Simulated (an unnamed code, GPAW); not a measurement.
# Screening of a field by H/Al(100), part 2 of 3

How does H/Al(100) screen a perpendicular field?

GPAW 26.7.0 and the unnamed code; unnamed-code plane waves; slab in vacuum with a dipole correction, relaxation (the session's first sound run).

So far, dipole along the normal (e·Å): step 2 (relaxation) 0.00414.

## 3. The slab's potential

With the geometry fixed, the planar mean of the potential gives the vacuum level on each side.

This step: GPAW, PAW setups; slab in vacuum (GPAW 26.7.0).

run.py

```python
import json
import numpy as np
from ase import Atoms
from gpaw import GPAW, PW

slab = Atoms(
    ['Al', 'Al', 'Al', 'Al', 'H'],
    positions=[
        [1.43189, 1.43189, 8.00000],
        [0.00000, 0.00000, 10.02500],
        [1.43189, 1.43189, 12.04302],
        [0.00000, 0.00000, 14.04748],
        [1.43189, 0.00000, 15.13132]],
    cell=[[2.86378, 0.0, 0.0], [0.0, 2.86378, 0.0], [0.0, 0.0, 22.58499]],
    pbc=[True, True, False])

slab.calc = GPAW(mode=PW(500), xc='PBE', kpts={'size': (11, 11, 1), 'gamma': True},
                 occupations={'name': 'fermi-dirac', 'width': 0.1}, nbands='140%',
                 convergence={'density': 1e-05}, maxiter=200,
                 poissonsolver={'dipolelayer': 'xy'},
                 symmetry={'tolerance': 1e-3}, txt='slab.txt')
result = {}
energy = slab.get_potential_energy()
fermi = slab.calc.get_fermi_level()
v = slab.calc.get_electrostatic_potential().mean((0, 1)) - fermi
n = slab.calc.get_pseudo_density().mean((0, 1))
L = slab.cell[2, 2]
z = np.arange(len(v)) * L / len(v)
low, high = slab.positions[:, 2].min(), slab.positions[:, 2].max()
below, above = np.interp([low - 5.8, high + 5.8], z, v)
slopes = [np.interp(x, z, np.gradient(v, z)) for x in (low - 5.8, high + 5.8)]
eps = np.array([[slab.calc.get_eigenvalues(k, s) for k in range(len(slab.calc.get_ibz_k_points()))]
                for s in range(slab.calc.get_number_of_spins())]) - fermi
top, bottom = eps[eps < 0].max(), eps[eps > 0].min()
dipole = slab.get_dipole_moment()[2]
print(f'energy {energy:.4f} eV, Fermi level {fermi:.4f} eV, dipole {dipole:.5f} e A')
print(f'potential 5.8 A off the faces, from the Fermi level: lower {below:.4f} eV, upper {above:.4f} eV')
print(f'slope of the potential there: lower {slopes[0]:.5f}, upper {slopes[1]:.5f} eV/A')
print(f'nearest levels on the mesh: {top:.4f} and {bottom:.4f} eV')
print('magnetic moment', round(slab.get_magnetic_moment(), 3))
result.update(energy=energy, fermi=fermi, dipole=dipole, below=below, above=above, slopes=slopes, edges=[top, bottom],
              z=z.tolist(), v=v.tolist(), n=n.tolist(), positions=slab.positions.tolist(),
              forces=slab.get_forces(apply_constraint=False).tolist(), moments=slab.get_magnetic_moments().tolist())
json.dump(result, open('result.json', 'w'))
```

Launch:

```bash
OMP_NUM_THREADS=1 OPENBLAS_NUM_THREADS=1 python run.py
```

Log:

```text
energy -17.3124 eV, Fermi level 0.0444 eV, dipole 0.00396 e A
potential 5.8 A off the faces, from the Fermi level: lower 4.2063 eV, upper 4.1149 eV
slope of the potential there: lower -0.00019, upper -0.00001 eV/A
nearest levels on the mesh: -0.0063 and 0.0073 eV
magnetic moment 0.0
```

Numbers from this step:

* dipole along the normal: 0.003960 e·Å
* levels nearest the Fermi level on the mesh: -0.006279, 0.007272 eV from the Fermi level
* upper work function: 4.115 eV
* lower work function: 4.206 eV

Electrostatic potential energy of an electron (without an applied field's), less the Fermi level, planar mean against z:

| z (Å) | electrostatic potential energy of an electron (without an applied field's), less the Fermi level, planar mean (eV) |
| --- | --- |
| 0.0 | 4.16 |
| 0.5 | 4.21 |
| 1.0 | 4.21 |
| 1.5 | 4.21 |
| 2.0 | 4.21 |
| 2.5 | 4.21 |
| 3.0 | 4.21 |
| 3.5 | 4.21 |
| 4.0 | 4.20 |
| 4.5 | 4.20 |
| 5.0 | 4.18 |
| 5.5 | 4.12 |
| 6.0 | 3.89 |
| 6.5 | 3.10 |
| 7.0 | 0.545 |
| 7.5 | -6.13 |
| 8.0 | -13.3 |
| 8.5 | -6.57 |
| 9.0 | -2.05 |
| 9.5 | -6.18 |
| 10.0 | -13.4 |
| 10.5 | -7.12 |
| 11.0 | -2.10 |
| 11.5 | -5.93 |
| 12.0 | -13.4 |
| 12.5 | -7.46 |
| 13.0 | -2.21 |
| 13.5 | -5.96 |
| 14.0 | -13.5 |
| 14.5 | -7.57 |
| 15.0 | -2.22 |
| 15.5 | 1.73 |
| 16.0 | 3.59 |
| 16.5 | 4.00 |
| 17.0 | 4.09 |
| 17.5 | 4.11 |
| 18.0 | 4.11 |
| 18.5 | 4.11 |
| 19.0 | 4.11 |
| 19.5 | 4.11 |
| 20.0 | 4.11 |
| 20.5 | 4.11 |
| 21.0 | 4.11 |
| 21.5 | 4.11 |
| 22.0 | 4.11 |

The pseudo valence density, planar mean oscillates, so the rows of the table below give means over windows of 1.88 Å about each position, cut where the curve ends. Its maxima inside the range that stand out by 2 % of the span (Å: e/Å³): 7.5: 0.162, 9.4: 0.201, 11.3: 0.203, 13.4: 0.206, 15.1: 0.222. Its minima: 7.9: 0.131, 10.0: 0.132, 12.0: 0.128, 14.1: 0.127.

Table of pseudo valence density, planar mean by z; means over each step:

| z (Å) | pseudo valence density, planar mean (e/Å³) |
| --- | --- |
| 2.82 | 6.3e-6 |
| 4.70 | 9.5e-4 |
| 6.58 | 0.0596 |
| 8.46 | 0.175 |
| 10.34 | 0.180 |
| 12.22 | 0.181 |
| 14.10 | 0.184 |
| 15.98 | 0.0626 |
| 17.86 | 3.0e-4 |
| 19.74 | 1.2e-6 |

The potential is flat to 1.9e-4 eV/Å where it is read, so the vacuum is wide enough. The geometry is the other program's minimum; here the largest force on a free atom is 0.013 eV/Å.

## 4. Field on

A uniform field along the normal polarises the slab; the atoms stay fixed, so this is the electronic response alone.

run.py: that of step 3 with these lines changed.

```diff
@@ -4,2 +4,3 @@
 from gpaw import GPAW, PW
+from gpaw.external import ConstantElectricField
 
@@ -20,2 +21,3 @@
                  poissonsolver={'dipolelayer': 'xy'},
+                 external=ConstantElectricField(-0.2, [0, 0, 1]),
                  symmetry={'tolerance': 1e-3}, txt='slab.txt')
```

Log:

```text
energy -17.3200 eV, Fermi level 0.0762 eV, dipole -0.07995 e A
potential 5.8 A off the faces, from the Fermi level: lower 3.2252 eV, upper 4.9895 eV
slope of the potential there: lower -0.00018, upper -0.00001 eV/A
nearest levels on the mesh: -0.0061 and 0.0007 eV
magnetic moment 0.0
```

This step gave:

| Item | Value |
| --- | --- |
| dipole along the normal | -0.07995 e·Å |
| levels nearest the Fermi level on the mesh | -0.006068, 7.10e-4 eV from the Fermi level |
| potential below the slab, the applied field's own ramp left out | 3.225 eV from the Fermi level |
| potential above the slab, the applied field's own ramp left out | 4.990 eV from the Fermi level |

The electrostatic potential energy of an electron (without an applied field's), less the Fermi level, planar mean oscillates, so the rows of the table below give means over windows of 2.07 Å about each position, cut where the curve ends. Its maxima inside the range that stand out by 2 % of the span (Å: eV): 9.0: -2.47, 11.0: -2.13, 13.1: -1.81, 20.7: 4.99. Its minima: 8.0: -14.0, 10.1: -13.7, 12.0: -13.4, 14.0: -13.1.

Table of electrostatic potential energy of an electron (without an applied field's), less the Fermi level, planar mean by z; means over each step:

| z (Å) | electrostatic potential energy of an electron (without an applied field's), less the Fermi level, planar mean (eV) |
| --- | --- |
| 1.03 | 3.31 |
| 3.10 | 3.22 |
| 5.17 | 3.13 |
| 7.24 | -4.58 |
| 9.31 | -7.57 |
| 11.38 | -7.23 |
| 13.45 | -6.91 |
| 15.52 | 1.36 |
| 17.59 | 4.97 |
| 19.66 | 4.99 |
| 21.73 | 4.94 |

The dipole is now -0.0799 e Å, against 0.0040 in the run without a field.

## 5. Field on

run.py: that of step 4 with these lines changed.

```diff
@@ -21,3 +21,3 @@
                  poissonsolver={'dipolelayer': 'xy'},
-                 external=ConstantElectricField(-0.2, [0, 0, 1]),
+                 external=ConstantElectricField(-0.1, [0, 0, 1]),
                  symmetry={'tolerance': 1e-3}, txt='slab.txt')
```

Log:

```text
energy -17.3141 eV, Fermi level 0.0607 eV, dipole -0.03790 e A
potential 5.8 A off the faces, from the Fermi level: lower 3.7148 eV, upper 4.5515 eV
slope of the potential there: lower -0.00018, upper -0.00001 eV/A
nearest levels on the mesh: -0.0062 and 0.0040 eV
magnetic moment 0.0
```

This step gave:

* dipole along the normal: -0.03790 e·Å
* levels nearest the Fermi level on the mesh: -0.006178, 0.003988 eV from the Fermi level
* potential below the slab, the applied field's own ramp left out: 3.715 eV from the Fermi level
* potential above the slab, the applied field's own ramp left out: 4.551 eV from the Fermi level

The electrostatic potential energy of an electron (without an applied field's), less the Fermi level, planar mean oscillates, so the rows of the table below give means over windows of 1 Å about each position, cut where the curve ends. Its maxima inside the range that stand out by 2 % of the span (Å: eV): 9.0: -2.24, 11.0: -2.10, 13.1: -1.99. Its minima: 8.0: -13.6, 10.1: -13.6, 12.0: -13.5, 14.0: -13.4.

Table of electrostatic potential energy of an electron (without an applied field's), less the Fermi level, planar mean by z; means over each step:

| z (Å) | electrostatic potential energy of an electron (without an applied field's), less the Fermi level, planar mean (eV) |
| --- | --- |
| 0 | 3.87 |
| 1 | 3.71 |
| 2 | 3.71 |
| 3 | 3.71 |
| 4 | 3.71 |
| 5 | 3.69 |
| 6 | 3.33 |
| 7 | -0.585 |
| 8 | -10.8 |
| 9 | -3.75 |
| 10 | -10.9 |
| 11 | -3.66 |
| 12 | -10.7 |
| 13 | -3.59 |
| 14 | -10.6 |
| 15 | -1.97 |
| 16 | 3.77 |
| 17 | 4.51 |
| 18 | 4.55 |
| 19 | 4.55 |
| 20 | 4.55 |
| 21 | 4.55 |
| 22 | 4.51 |

The dipole is now -0.0379 e Å, against 0.0040 in the run without a field.

## 6. In a field

run.py: that of step 5 with these lines changed.

```diff
@@ -21,3 +21,3 @@
                  poissonsolver={'dipolelayer': 'xy'},
-                 external=ConstantElectricField(-0.1, [0, 0, 1]),
+                 external=ConstantElectricField(-0.05, [0, 0, 1]),
                  symmetry={'tolerance': 1e-3}, txt='slab.txt')
```

Log:

```text
energy -17.3127 eV, Fermi level 0.0527 eV, dipole -0.01688 e A
potential 5.8 A off the faces, from the Fermi level: lower 3.9603 eV, upper 4.3330 eV
slope of the potential there: lower -0.00019, upper -0.00001 eV/A
nearest levels on the mesh: -0.0062 and 0.0056 eV
magnetic moment 0.0
```

## 7. In a field

run.py: that of step 6 with these lines changed.

```diff
@@ -21,3 +21,3 @@
                  poissonsolver={'dipolelayer': 'xy'},
-                 external=ConstantElectricField(-0.05, [0, 0, 1]),
+                 external=ConstantElectricField(0.05, [0, 0, 1]),
                  symmetry={'tolerance': 1e-3}, txt='slab.txt')
```

Log:

```text
energy -17.3132 eV, Fermi level 0.0359 eV, dipole 0.02519 e A
potential 5.8 A off the faces, from the Fermi level: lower 4.4527 eV, upper 3.8972 eV
slope of the potential there: lower -0.00019, upper -0.00001 eV/A
nearest levels on the mesh: -0.0063 and 0.0089 eV
magnetic moment 0.0
```

Electrostatic potential energy of an electron (without an applied field's), less the Fermi level, planar mean against z:

| z (Å) | electrostatic potential energy of an electron (without an applied field's), less the Fermi level, planar mean (eV) |
| --- | --- |
| 0.0 | 4.18 |
| 0.5 | 4.45 |
| 1.0 | 4.45 |
| 1.5 | 4.45 |
| 2.0 | 4.45 |
| 2.5 | 4.45 |
| 3.0 | 4.45 |
| 3.5 | 4.45 |
| 4.0 | 4.45 |
| 4.5 | 4.45 |
| 5.0 | 4.43 |
| 5.5 | 4.36 |
| 6.0 | 4.13 |
| 6.5 | 3.33 |
| 7.0 | 0.759 |
| 7.5 | -5.94 |
| 8.0 | -13.1 |
| 8.5 | -6.43 |
| 9.0 | -1.93 |
| 9.5 | -6.10 |
| 10.0 | -13.3 |
| 10.5 | -7.08 |
| 11.0 | -2.09 |
| 11.5 | -5.94 |
| 12.0 | -13.4 |
| 12.5 | -7.52 |
| 13.0 | -2.29 |
| 13.5 | -6.07 |
| 14.0 | -13.7 |
| 14.5 | -7.73 |
| 15.0 | -2.40 |
| 15.5 | 1.53 |
| 16.0 | 3.37 |
| 16.5 | 3.78 |
| 17.0 | 3.87 |
| 17.5 | 3.89 |
| 18.0 | 3.90 |
| 18.5 | 3.90 |
| 19.0 | 3.90 |
| 19.5 | 3.90 |
| 20.0 | 3.90 |
| 20.5 | 3.90 |
| 21.0 | 3.90 |
| 21.5 | 3.90 |
| 22.0 | 3.90 |

## 8. In a field

run.py: that of step 7 with these lines changed.

```diff
@@ -21,3 +21,3 @@
                  poissonsolver={'dipolelayer': 'xy'},
-                 external=ConstantElectricField(0.05, [0, 0, 1]),
+                 external=ConstantElectricField(0.1, [0, 0, 1]),
                  symmetry={'tolerance': 1e-3}, txt='slab.txt')
```

Log:

```text
energy -17.3150 eV, Fermi level 0.0271 eV, dipole 0.04624 e A
potential 5.8 A off the faces, from the Fermi level: lower 4.6996 eV, upper 3.6798 eV
slope of the potential there: lower -0.00020, upper -0.00001 eV/A
nearest levels on the mesh: -0.0064 and 0.0098 eV
magnetic moment 0.0
```

The electrostatic potential energy of an electron (without an applied field's), less the Fermi level, planar mean oscillates, so the rows of the table below give means over windows of 1 Å about each position, cut where the curve ends. Its maxima inside the range that stand out by 2 % of the span (Å: eV): 0.6: 4.70, 9.0: -1.79, 11.0: -2.05, 13.1: -2.35. Its minima: 8.0: -13.0, 10.1: -13.3, 12.0: -13.6, 14.0: -13.9.

Electrostatic potential energy of an electron (without an applied field's), less the Fermi level, planar mean against z; means over each step:

z (Å), electrostatic potential energy of an electron (without an applied field's), less the Fermi level, planar mean (eV) and a bar from the least value:
```
        0        4.5 ##############################
        1        4.7 ##############################
        2        4.7 ##############################
        3        4.7 ##############################
        4        4.7 ##############################
        5        4.7 ##############################
        6        4.3 #############################
        7        0.3 ######################
        8      -10.2 ##
        9       -3.3 ###############
       10      -10.6 #
       11       -3.6 ##############
       12      -10.8 #
       13       -3.9 ##############
       14      -11.1 
       15       -2.7 ################
       16        2.9 ###########################
       17        3.6 ############################
       18        3.7 ############################
       19        3.7 ############################
       20        3.7 ############################
       21        3.7 ############################
       22        3.7 ############################
```

The dipole is now 0.0462 e Å, against 0.0040 in the run without a field.

## 9. In a field

run.py: that of step 8 with these lines changed.

```diff
@@ -21,3 +21,3 @@
                  poissonsolver={'dipolelayer': 'xy'},
-                 external=ConstantElectricField(0.1, [0, 0, 1]),
+                 external=ConstantElectricField(0.2, [0, 0, 1]),
                  symmetry={'tolerance': 1e-3}, txt='slab.txt')
```

Log:

```text
energy -17.3217 eV, Fermi level 0.0089 eV, dipole 0.08836 e A
potential 5.8 A off the faces, from the Fermi level: lower 5.1951 eV, upper 3.2459 eV
slope of the potential there: lower -0.00021, upper -0.00001 eV/A
nearest levels on the mesh: -0.0065 and 0.0080 eV
magnetic moment 0.0
```

The electrostatic potential energy of an electron (without an applied field's), less the Fermi level, planar mean by z:

z (Å), electrostatic potential energy of an electron (without an applied field's), less the Fermi level, planar mean (eV) and a bar from the least value:
```
      0.0        4.2 ############################
      0.5        5.2 ##############################
      1.0        5.2 ##############################
      1.5        5.2 ##############################
      2.0        5.2 ##############################
      2.5        5.2 ##############################
      3.0        5.2 ##############################
      3.5        5.2 ##############################
      4.0        5.2 ##############################
      4.5        5.2 ##############################
      5.0        5.2 ##############################
      5.5        5.1 ##############################
      6.0        4.9 #############################
      6.5        4.0 ############################
      7.0        1.4 ########################
      7.5       -5.4 ##############
      8.0      -12.7 ##
      8.5       -6.0 #############
      9.0       -1.6 ###################
      9.5       -5.8 #############
     10.0      -13.2 #
     10.5       -7.0 ###########
     11.0       -2.0 ###################
     11.5       -6.0 #############
     12.0      -13.5 #
     12.5       -7.7 ##########
     13.0       -2.5 ##################
     13.5       -6.4 ############
     14.0      -14.1 
     14.5       -8.2 #########
     15.0       -2.9 #################
     15.5        0.9 #######################
     16.0        2.7 ##########################
     16.5        3.1 ###########################
     17.0        3.2 ###########################
     17.5        3.2 ###########################
     18.0        3.2 ###########################
     18.5        3.2 ###########################
     19.0        3.2 ###########################
     19.5        3.2 ###########################
     20.0        3.2 ###########################
     20.5        3.2 ###########################
     21.0        3.2 ###########################
     21.5        3.2 ###########################
     22.0        3.2 ###########################
```

The dipole is now 0.0884 e Å, against 0.0040 in the run without a field.

(Part 2 of 3 ends here.)

[Logs are printed without paths, hosts, clocks, repeated set-up lines and the standing remarks that a program may print on its own settings, such as how far it seeks lower states.]

[Hosts, paths, dates, database ids (printed as entryN), source tags and the programs' standing remarks are cut or masked in the printed files.]
